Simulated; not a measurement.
# The 1T-HfSSe monolayer under a gate

Aim: charge, voltage and capacitance of the 1T-HfSSe monolayer in a field-effect set-up.

Main program and level: unnamed code; plane-wave DFT, PBE-D3(BJ), built-in PAW, in the first sound run; inputs show where later runs differ.

## Step 1: Starting point

The cell holds 3 atoms: 1 Se, 1 Hf and 1 S. Cell: a = 3.700 Å, b = 3.700 Å, c = 37.762 Å, α = 90.0°, β = 90.0°, γ = 120.0°. Vacuum lies along c.

As a file:

```cif
data_structure
_symmetry_space_group_name_H-M 'P 1'
_symmetry_Int_Tables_number 1
_cell_length_a 3.7000
_cell_length_b 3.7000
_cell_length_c 37.7621
_cell_angle_alpha 90.000
_cell_angle_beta 90.000
_cell_angle_gamma 120.000
_cell_volume 447.70
loop_
_atom_site_label
_atom_site_type_symbol
_atom_site_fract_x
_atom_site_fract_y
_atom_site_fract_z
_atom_site_occupancy
Se1 Se 0.66667 0.33333 0.45548 1
Hf2 Hf 0.00000 0.00000 0.50321 1
S3 S 0.33333 0.66667 0.54452 1
```

## Step 2: Relaxing the slab

The starting cell is a guess, so the in-plane lattice and the atoms are relaxed first, with the slab cut off from its images along the normal.

Contents of input.yaml:

```yaml
crystal:
  lattice:
    - [3.7, 0.0, 0.0]
    - [-1.85, 3.204293994, 0.0]
    - [0.0, 0.0, 37.7621215742]
  atoms:
    - { symbol: Se, position: [0.6666666667, 0.3333333333, 0.4554828829] }
    - { symbol: Hf, position: [0.0, 0.0, 0.5032135892] }
    - { symbol: S, position: [0.3333333333, 0.6666666667, 0.5445171171] }
  periodic: [true, true, false]
kpoints:
  mp_grid: { grid: [12, 12, 1] }
hamiltonian:
  xc: pbe
  dispersion: d3bj
scf:
  occupations: { method: fermi_dirac, width: 0.05 }
  convergence: { dr2_threshold: 1.0e-09 }
relax:
  f_tol: 0.004
  max_steps: 90
  cell: {}
output:
  write_potential: true
  write_density: true
  volumetric_format: npy
```

Command:

```bash
$ dft run input.yaml --threads 4 --pin off --max-ram 6144MiB --backend cpu --events-out ev --progress --plain --runs-dir out
```

Numbers of over 12 decimals in the logs are rounded to 6 here.

The program printed:

```text
Warning: relax.cell: scf.convergence.dr2_threshold = 1e-9 eV is looser than the 1.68023650861e-10 eV advised for a relaxation that steers and ends on the stress (1e-10 eV for each atom of the cell: 3, times the square of relax.cell.stress_2d_tol = 0.05 N/m over 13.4 Å (the atoms' height at the walk's start and 5 Å past either face), 3.742e-2 GPa, over a crystal's default 0.05). What an SCF threshold leaves in a stress goes as its square root, and in the free energy as the threshold itself, and one threshold admits the most on a small cell: [figures from the program's tests cut] Set scf.convergence.dr2_threshold to 1.68023650861e-10 eV or tighter. [rest of the remark cut]
Engine: dft, x86_64-unknown-linux-gnu
Pseudopotentials: kind: paw
Pseudopotential: Se, paw, valence charge 16, recommended cutoff 420 eV (normal), Se.paw
Pseudopotential: Hf, paw, valence charge 26, recommended cutoff 420 eV (normal), Hf.paw
Pseudopotential: S, paw, valence charge 6, recommended cutoff 420 eV (normal), S.paw
Functional definition: PBE
  parameter kappa = 0.804
  parameter beta = 0.066725
  exchange = pbe_x(kappa = kappa, mu = beta*pi^2/3)
  correlation = pbe_c(beta = beta)
Crystal: 3 atoms, lattice volume = 447.703 Å³
Basis set: ecut = 420 eV, 8755 PW (Γ), exchange–correlation on 50×50×512 points (8 copies of the dense FFT grid, shifted against one another)
Bands: 29, of which v1, the nominal top of the filled ones, is band 24 counted from 1 (23 counted from 0)
Symmetry: 6 space group operations
Space group: P3m1 (ITA 156), of the structure as read, at distance tolerance 7.7e-5 Å
k-points: 19 of 144 (time reversal used)
Non-local potential: Se, projectors of the file, l = 0: 2, l = 1: 2, l = 2: 3, l = 3: 1
Non-local potential: Hf, projectors of the file, l = 0: 3, l = 1: 2, l = 2: 2, l = 3: 3
Non-local potential: S, projectors of the file, l = 0: 2, l = 1: 2, l = 2: 2
PAW form: soft (Blöchl's): semilocal exchange-correlation on the pseudo side does not see the compensation charge
PAW one-centre angular grid: Se, 590 points (default); XC on 64 Gauss nodes
PAW one-centre angular grid: Hf, 590 points (default); XC on 64 Gauss nodes
PAW one-centre angular grid: S, 110 points (default); XC on 64 Gauss nodes
Initial density: superposition of atomic densities (neutral atoms: chi_scale 0, normalization atom), corrected by the library's trained network
Initial wavefunctions: pseudopotential atomic-orbital guess
Functional: x = pbe(κ = 0.804, μ = 0.219515), c = pbe(β = 0.066725)
SCF iter   1: F=—  HF=-22097.272966 eV  |F-HF|=—  |Δ(HF+E_count)|=         —  Δρ=1.11e-3  dr2=6.32e-2  ethr=1.77e-3  ⟨swp⟩=12.5  Hψ=3364  notcnv=0
preconditioner: auto → Resta (q_TF=auto, 1.880 Å⁻¹)  ε∞=1.7  [insulator: Δε(μ)=0.401 eV  Ē_g=11.758 eV  σ=0.050 eV  W_gap=0.96  n_scr=22 (ndim 8)  ℏωp=9.6 eV  f_vac=0.815  D(μ)=0.03/eV (n_scr^D=0)  ε∞_Penn≈1.7  vacuum switching on, ρ_ref=1.0e-2 e/Å³]
SCF iter   2: F=—  HF=-22097.294986 eV  |F-HF|=—  |Δ(HF+E_count)|=   2.20e-2  Δρ=2.49e-3  dr2=3.14e-1  ethr=1.32e-4  ⟨swp⟩=4.6  Hψ=1365  notcnv=0  defer=3
preconditioner: auto → LDOS  [insulator: Δε(μ)=0.215 eV  Ē_g=11.761 eV  σ=0.050 eV  W_gap=0.77  n_scr=22 (ndim 8)  ℏωp=9.6 eV  f_vac=0.815  D(μ)=0.17/eV (n_scr^D=2)  ε∞_Penn≈1.7  β→1.0]
SCF iter   3: F=—  HF=-22097.266825 eV  |F-HF|=—  |Δ(HF+E_count)|=   2.82e-2  Δρ=3.67e-4  dr2=1.38e-3  ethr=1.32e-4  ⟨swp⟩=3.6  Hψ=896  notcnv=0  defer=3
SCF iter   4: F=—  HF=-22097.266425 eV  |F-HF|=—  |Δ(HF+E_count)|=   4.00e-4  Δρ=1.13e-4  dr2=1.34e-4  ethr=2.88e-6  ⟨swp⟩=3.3  Hψ=1196  notcnv=0  defer=3
SCF iter   5: F=—  HF=-22097.266452 eV  |F-HF|=—  |Δ(HF+E_count)|=   2.72e-5  Δρ=6.48e-5  dr2=7.42e-5  ethr=2.78e-7  ⟨swp⟩=3.3  Hψ=1048  notcnv=0  defer=3
SCF iter   6: F=—  HF=-22097.266425 eV  |F-HF|=—  |Δ(HF+E_count)|=   2.66e-5  Δρ=1.28e-5  dr2=8.98e-7  ethr=1.55e-7  ⟨swp⟩=2.5  Hψ=718  notcnv=0  defer=3
SCF iter   7: F=—  HF=-22097.266510 eV  |F-HF|=—  |Δ(HF+E_count)|=   8.45e-5  Δρ=3.98e-6  dr2=1.37e-7  ethr=1.87e-9  ⟨swp⟩=3.5  Hψ=1269  notcnv=0  defer=3
SCF iter   8: F=—  HF=-22097.266510 eV  |F-HF|=—  |Δ(HF+E_count)|=   8.32e-8  Δρ=1.57e-6  dr2=1.78e-8  ethr=2.86e-10  ⟨swp⟩=3.5  Hψ=1248  notcnv=0  defer=3
SCF iter   9: F=—  HF=-22097.266510 eV  |F-HF|=—  |Δ(HF+E_count)|=   8.08e-9  Δρ=5.94e-7  dr2=1.53e-9  ethr=3.71e-11  ⟨swp⟩=2.7  Hψ=1073  notcnv=0  defer=3
SCF iter  10: F=-22097.266510 eV  HF=-22097.266510 eV  |F-HF|=3.22e-9  |Δ(HF+E_count)|=   1.37e-8  Δρ=1.37e-7  dr2=6.47e-11  ethr=2.08e-12  ⟨swp⟩=11.4  Hψ=4098  notcnv=0
SCF 1 converged in 10 iterations: F = -22097.266510 eV  dr2 = 6.47e-11
  greatest PAW one-centre occupation: 1.000 electrons in one spin orbital (limit 2), on the Se atom at site 0 (counted from 0), in its partial waves of l = 2
relax step   1: F+E_penalty+E_count = -22097.26650991 eV  Δ(F+E_penalty+E_count) = +0.000e0 eV  max|allowed force component| = 1.798e0 eV/Å  Δτ_max = 0.0000 Å  P = -3.891 N/m  Ω = 447.703 Å³  fix = [c, alpha, beta]  reactions: c -0.000 N/m  (10 SCF iters, accepted)
Crystal: 3 atoms, lattice volume = 444.465 Å³
Basis set: ecut = 420 eV, 8707 PW (Γ), exchange–correlation on 50×50×512 points (8 copies of the dense FFT grid, shifted against one another)
Initial density: handed on by an earlier stage of this run
Initial wavefunctions: those handed on with the density
iter 1 solved again at ethr=5.55e-4 eV; its pass at ethr=3.10e-3 eV (dr2=2.66e-1 eV) is discarded
SCF iter   1: F=—  HF=-22097.639835 eV  |F-HF|=—  |Δ(HF+E_count)|=         —  Δρ=4.23e-3  dr2=2.85e-1  ethr=5.55e-4  ⟨swp⟩=2.0  Hψ=3893  notcnv=0
preconditioner: auto → Resta (q_TF=auto, 1.883 Å⁻¹)  ε∞=1.6  [insulator: Δε(μ)=0.714 eV  Ē_g=12.070 eV  σ=0.050 eV  W_gap=1.00  n_scr=22 (ndim 8)  ℏωp=9.6 eV  f_vac=0.825  D(μ)=0.00/eV (n_scr^D=0)  ε∞_Penn≈1.6  vacuum switching on, ρ_ref=1.1e-2 e/Å³]
SCF iter   2: F=—  HF=-22097.602970 eV  |F-HF|=—  |Δ(HF+E_count)|=   3.69e-2  Δρ=2.72e-3  dr2=1.03e-1  ethr=5.55e-4  ⟨swp⟩=4.3  Hψ=1038  notcnv=0
SCF iter   3: F=—  HF=-22097.580563 eV  |F-HF|=—  |Δ(HF+E_count)|=   2.24e-2  Δρ=1.02e-3  dr2=7.92e-3  ethr=2.15e-4  ⟨swp⟩=3.8  Hψ=1161  notcnv=0  defer=2
SCF iter   4: F=—  HF=-22097.581233 eV  |F-HF|=—  |Δ(HF+E_count)|=   6.70e-4  Δρ=7.12e-4  dr2=1.37e-2  ethr=1.65e-5  ⟨swp⟩=3.4  Hψ=1201  notcnv=0  defer=3
SCF iter   5: F=—  HF=-22097.579726 eV  |F-HF|=—  |Δ(HF+E_count)|=   1.51e-3  Δρ=2.07e-4  dr2=1.64e-4  ethr=1.65e-5  ⟨swp⟩=2.2  Hψ=766  notcnv=0  defer=6
SCF iter   6: F=—  HF=-22097.579790 eV  |F-HF|=—  |Δ(HF+E_count)|=   6.46e-5  Δρ=7.18e-5  dr2=2.08e-5  ethr=3.43e-7  ⟨swp⟩=3.3  Hψ=1229  notcnv=0  defer=6
[...]
iter 1 solved again at ethr=1.05e-5 eV; its pass at ethr=3.10e-3 eV (dr2=5.03e-3 eV) is discarded
SCF iter   1: F=—  HF=-22097.588078 eV  |F-HF|=—  |Δ(HF+E_count)|=         —  Δρ=5.93e-4  dr2=4.72e-3  ethr=1.05e-5  ⟨swp⟩=3.0  Hψ=3258  notcnv=0
preconditioner: auto → Resta (q_TF=auto, 1.884 Å⁻¹)  ε∞=1.6  [insulator: Δε(μ)=0.767 eV  Ē_g=12.018 eV  σ=0.050 eV  W_gap=1.00  n_scr=22 (ndim 8)  ℏωp=9.7 eV  f_vac=0.822  D(μ)=0.00/eV (n_scr^D=0)  ε∞_Penn≈1.6  vacuum switching on, ρ_ref=1.0e-2 e/Å³]
SCF iter   2: F=—  HF=-22097.587584 eV  |F-HF|=—  |Δ(HF+E_count)|=   4.95e-4  Δρ=3.99e-4  dr2=2.81e-3  ethr=9.83e-6  ⟨swp⟩=2.9  Hψ=899  notcnv=0
SCF iter   3: F=—  HF=-22097.587157 eV  |F-HF|=—  |Δ(HF+E_count)|=   4.26e-4  Δρ=1.85e-4  dr2=5.05e-4  ethr=5.85e-6  ⟨swp⟩=2.9  Hψ=1017  notcnv=0
SCF iter   4: F=—  HF=-22097.587111 eV  |F-HF|=—  |Δ(HF+E_count)|=   4.58e-5  Δρ=1.20e-4  dr2=1.55e-4  ethr=1.05e-6  ⟨swp⟩=2.7  Hψ=698  notcnv=0
SCF iter   5: F=—  HF=-22097.587097 eV  |F-HF|=—  |Δ(HF+E_count)|=   1.40e-5  Δρ=4.72e-5  dr2=1.47e-5  ethr=3.23e-7  ⟨swp⟩=2.8  Hψ=855  notcnv=0
SCF iter   6: F=—  HF=-22097.587102 eV  |F-HF|=—  |Δ(HF+E_count)|=   4.68e-6  Δρ=1.48e-5  dr2=8.56e-7  ethr=3.07e-8  ⟨swp⟩=2.7  Hψ=1002  notcnv=0
SCF iter   7: F=—  HF=-22097.587184 eV  |F-HF|=—  |Δ(HF+E_count)|=   8.22e-5  Δρ=3.13e-6  dr2=2.77e-8  ethr=1.78e-9  ⟨swp⟩=3.1  Hψ=1057  notcnv=0
SCF iter   8: F=—  HF=-22097.587184 eV  |F-HF|=—  |Δ(HF+E_count)|=   3.08e-8  Δρ=1.81e-6  dr2=9.31e-9  ethr=5.77e-11  ⟨swp⟩=3.3  Hψ=1350  notcnv=0
SCF iter   9: F=—  HF=-22097.587184 eV  |F-HF|=—  |Δ(HF+E_count)|=   1.21e-8  Δρ=7.70e-7  dr2=1.85e-9  ethr=1.94e-11  ⟨swp⟩=2.6  Hψ=1052  notcnv=0
SCF iter  10: F=-22097.587184 eV  HF=-22097.587184 eV  |F-HF|=2.15e-10  |Δ(HF+E_count)|=   2.46e-9  Δρ=1.61e-7  dr2=1.05e-10  ethr=2.08e-12  ⟨swp⟩=11.4  Hψ=4304  notcnv=0
SCF 3 converged in 10 iterations: F = -22097.587184 eV  dr2 = 1.05e-10
relax step   3: F+E_penalty+E_count = -22097.58718414 eV  Δ(F+E_penalty+E_count) = -7.302e-3 eV  max|allowed force component| = 2.695e-2 eV/Å  Δτ_max = 0.0303 Å  P = -0.226 N/m  Ω = 443.196 Å³  energy of the carried Pulay correction = +8.763e-5 eV  fix = [c, alpha, beta]  reactions: c -0.000 N/m  (10 SCF iters, accepted)
[...]
relax step   4: F+E_penalty+E_count = -22097.58747571 eV  Δ(F+E_penalty+E_count) = -2.916e-4 eV  max|allowed force component| = 5.778e-3 eV/Å  Δτ_max = 0.0002 Å  P = -0.054 N/m  Ω = 442.030 Å³  energy of the carried Pulay correction = +1.104e-4 eV  fix = [c, alpha, beta]  reactions: c -0.000 N/m  (8 SCF iters, accepted)
[...]
relax step   5: F+E_penalty+E_count = -22097.58750593 eV  Δ(F+E_penalty+E_count) = -3.022e-5 eV  max|allowed force component| = 2.122e-3 eV/Å  Δτ_max = 0.0007 Å  P = -0.000 N/m  Ω = 441.561 Å³  energy of the carried Pulay correction = +1.196e-4 eV  fix = [c, alpha, beta]  reactions: c -0.000 N/m  (7 SCF iters, accepted)
Initial wavefunctions: pseudopotential atomic-orbital guess (no wavefunctions were taken with the density)
iter 1 solved again at ethr=4.11e-7 eV; its pass at ethr=3.10e-3 eV (dr2=1.97e-4 eV) is discarded
SCF iter   1: F=—  HF=-22097.587280 eV  |F-HF|=—  |Δ(HF+E_count)|=         —  Δρ=5.64e-6  dr2=3.95e-8  ethr=4.11e-7  ⟨swp⟩=5.7  Hψ=5827  notcnv=0
eigensolver tolerance schedule: the retry pair's looser diagonalisation over-reported the residual by 4990.29 of it (diagonalisation noise at 1.95 of the residual, at the tolerance the schedule requests for it); recorded, not acted on — ethr = c·dr2/N_el stays at c = 1.0e-1
preconditioner: auto → Resta (q_TF=auto, 1.885 Å⁻¹)  ε∞=1.6  [insulator: Δε(μ)=0.727 eV  Ē_g=12.028 eV  σ=0.050 eV  W_gap=1.00  n_scr=22 (ndim 8)  ℏωp=9.7 eV  f_vac=0.823  D(μ)=0.00/eV (n_scr^D=0)  ε∞_Penn≈1.6  vacuum switching on, ρ_ref=1.0e-2 e/Å³]
SCF iter   2: F=—  HF=-22097.587361 eV  |F-HF|=—  |Δ(HF+E_count)|=   8.10e-5  Δρ=3.06e-6  dr2=3.07e-8  ethr=8.23e-11  ⟨swp⟩=5.2  Hψ=1994  notcnv=0
SCF iter   3: F=—  HF=-22097.587361 eV  |F-HF|=—  |Δ(HF+E_count)|=  8.29e-10  Δρ=1.62e-6  dr2=5.47e-9  ethr=6.40e-11  ⟨swp⟩=2.8  Hψ=901  notcnv=0
SCF iter   4: F=—  HF=-22097.587361 eV  |F-HF|=—  |Δ(HF+E_count)|=   3.79e-9  Δρ=8.13e-7  dr2=1.00e-8  ethr=1.14e-11  ⟨swp⟩=3.2  Hψ=1044  notcnv=0
SCF iter   5: F=-22097.587361 eV  HF=-22097.587361 eV  |F-HF|=4.55e-10  |Δ(HF+E_count)|=  3.13e-10  Δρ=4.05e-7  dr2=4.71e-10  ethr=2.08e-12  ⟨swp⟩=14.3  Hψ=5156  notcnv=0
SCF 6 converged in 5 iterations: F = -22097.587361 eV  dr2 = 4.71e-10
relax step   6: F+E_penalty+E_count = -22097.58736146 eV  Δ(F+E_penalty+E_count) = +1.445e-4 eV  max|allowed force component| = 2.056e-3 eV/Å  Δτ_max = 0.0000 Å  P = +0.002 N/m  Ω = 441.561 Å³  fix = [c, alpha, beta]  reactions: c +0.000 N/m  stress off target by 1.96e-3 N/m on what of the cell is left free  SCF on the basis re-selected at this cell (its energy is not comparable with the rows above)  (5 SCF iters)
basis re-selected at this cell: Δ(F+E_penalty+E_count) = +1.445e-4 eV, ΔP = +0.002 N/m vs the last step (what re-selecting the basis moved, of the pressure what is left beyond the Pulay correction that the steps carried, after the strain that the cell walked since its last selection, with what the two solves' SCF thresholds leave and, on support functions, any second-order correction that the steps lacked; it is no m [...]
SCF converged after 5 iterations
Free energy (F): -22097.587361 eV
Harris-Foulkes:  -22097.587361 eV  (|F-HF|=4.55e-10)
Internal energy: -22097.587333 eV  (E = F + TS)
E sigma→0 (E₀):  -22097.587347 eV
Entropy (-TS):   -0.000028 eV (-0.009 meV/atom)
Fermi energy:    -5.376003 eV
--- Per-component energies (eV) ---
  E_band       = -1305.394247
  E_kinetic    = 646.138095
  E_local      = -153983.085174  (includes V_loc(G=0)·N_el)
  E_nonlocal   = -1811.727065
  E_hartree    = 76327.355252
  E_xc         = -501.177691
  E_vxc        = -451.485400  (∫ρ·V_xc dr)
  E_paw        = -9437.856483  (= ΣΔE_a)
  E_vpaw       = 1640.056655  (= ΣTr[D̂ρ^β])
  E_aug_tail   = -0.000582  (compensation charges beyond the density's cutoff)
  E_ewald      = 66663.490489
  E_disp       = -0.724175  (pairwise vdW)
  E_smearing   = -0.000028  (= −TS)
  E_closure    = 0.000000  (closes the sum)
  Σ components = -22097.587361   (vs F -22097.587361, Δ=0.00e0)
--- Forces (eV/Å), atoms counted from 1 ---
  atom   1  Se     0.00000000    -0.00000000     0.00048434
  atom   2  Hf     0.00000000     0.00000000    -0.00205662
  atom   3  S      0.00000000     0.00000000     0.00156991
  max |Σ_I F_I| component: 2.38e-6 eV/Å
--- 2D stress c σ (N/m, compression-positive) ---
        0.001958      -0.000000       0.000000
        0.000000       0.001958       0.000000
        0.000000       0.000000       0.000000
  P = ½ c Tr σ = 0.0020 N/m
--- Band table (eV; the first three rows and the last of 19) ---
  k-point 0: bands = [... 20 lower, -8.5847, -7.0064, -5.7141, -5.7141, -4.1150, -4.1150, -3.5400, -1.1754, ... 1 higher]
  k-point 1: bands = [... 20 lower, -8.5513, -6.8487, -6.2905, -5.9438, -4.0907, -3.8425, -3.3430, -1.0761, ... 1 higher]
  k-point 2: bands = [... 20 lower, -8.4738, -7.4073, -6.5816, -6.3454, -4.2780, -3.3304, -2.9788, -1.4329, ... 1 higher]
  k-point 18: bands = [... 20 lower, -9.3037, -8.0407, -7.9247, -7.8324, -3.3596, -2.8134, -2.5628, -0.4969, ... 1 higher]
  the weakly bound empty levels are not read free of the cell's end (no_gap_told)
--- Relaxed structure (5 steps of the walk, 5 accepted, 1 SCFs on fresh bases) ---
  F+E_penalty+E_count = -22097.58736146 eV   max|allowed force component| = 2.056e-3 eV/Å   (the final SCF, on the basis selected at the relaxed cell)
  cell:  # Å, volume = 441.5614 Å³
    - [3.674532, 0, 0]
    - [-1.837266, 3.182238, 0]
    - [0, 0, 37.7621215742]
  atoms:
    - { symbol: Se, position: [0.666667, 0.333333, 0.459827] }
    - { symbol: Hf, position: [0, 0, 0.503139] }
    - { symbol: S, position: [0.333333, 0.666667, 0.540248] }
```

Wall time 27 s (4 threads of Intel Xeon Platinum 8488C (Sapphire Rapids), shared host); peak memory 0.91 GiB.

Relaxation path:

| step | energy less that of the first step (eV) | largest force component (eV/Å) | volume (Å³) |
| --- | --- | --- | --- |
| 1 | 0.0000 | 1.7984 | 447.70 |
| 2 | -0.3134 | 0.3291 | 444.47 |
| 3 | -0.3207 | 0.0269 | 443.20 |
| 4 | -0.3210 | 0.0058 | 442.03 |
| 5 | -0.3210 | 0.0021 | 441.56 |
| 6* | -0.3209 | 0.0021 | 441.56 |

Relaxation steps marked * repeat the geometry before them on a plane-wave basis chosen anew for their cell, so energy and pressure can jump there.

Forces are held to the 6 operations that the run works with; a distortion that breaks them can't arise in this run.

| cell as run | before | after | change |
| --- | --- | --- | --- |
| a (Å) | 3.700 | 3.675 | -0.7 % |
| b (Å) | 3.700 | 3.675 | -0.7 % |

The atoms that moved most (Å, along periodic axes as changes of fractional coordinates times the final cell, across vacuum about the mean position):

| atom | dx | dy | dz | length |
| --- | --- | --- | --- | --- |
| Se1 | 0.000 | 0.000 | 0.164 | 0.164 |
| S3 | 0.000 | 0.000 | -0.161 | 0.161 |

Final coordinates:

```cif
data_structure
_symmetry_space_group_name_H-M 'P 1'
_symmetry_Int_Tables_number 1
_cell_length_a 3.6745
_cell_length_b 3.6745
_cell_length_c 37.7621
_cell_angle_alpha 90.000
_cell_angle_beta 90.000
_cell_angle_gamma 120.000
_cell_volume 441.56
loop_
_atom_site_label
_atom_site_type_symbol
_atom_site_fract_x
_atom_site_fract_y
_atom_site_fract_z
_atom_site_occupancy
Se1 Se 0.66667 0.33333 0.45983 1
Hf2 Hf 0.00000 0.00000 0.50314 1
S3 S 0.33333 0.66667 0.54025 1
```

The lattice constant a goes from 3.700 to 3.675 Å.

(Part 1 of 4 ends here.)

[Logs are printed without paths, hosts, clocks, repeated set-up lines and the standing remarks that a program may print on its own settings, such as how far it seeks lower states.]

[Hosts, paths, dates, database ids (printed as entryN), source tags and the programs' standing remarks are cut or masked in the printed files.]

[Maps of the electrostatic potential energy from the program leave out the sawtooth potential of an applied field or a dipole correction, so their vacuum need not be flat; planar profiles and work functions include it.]
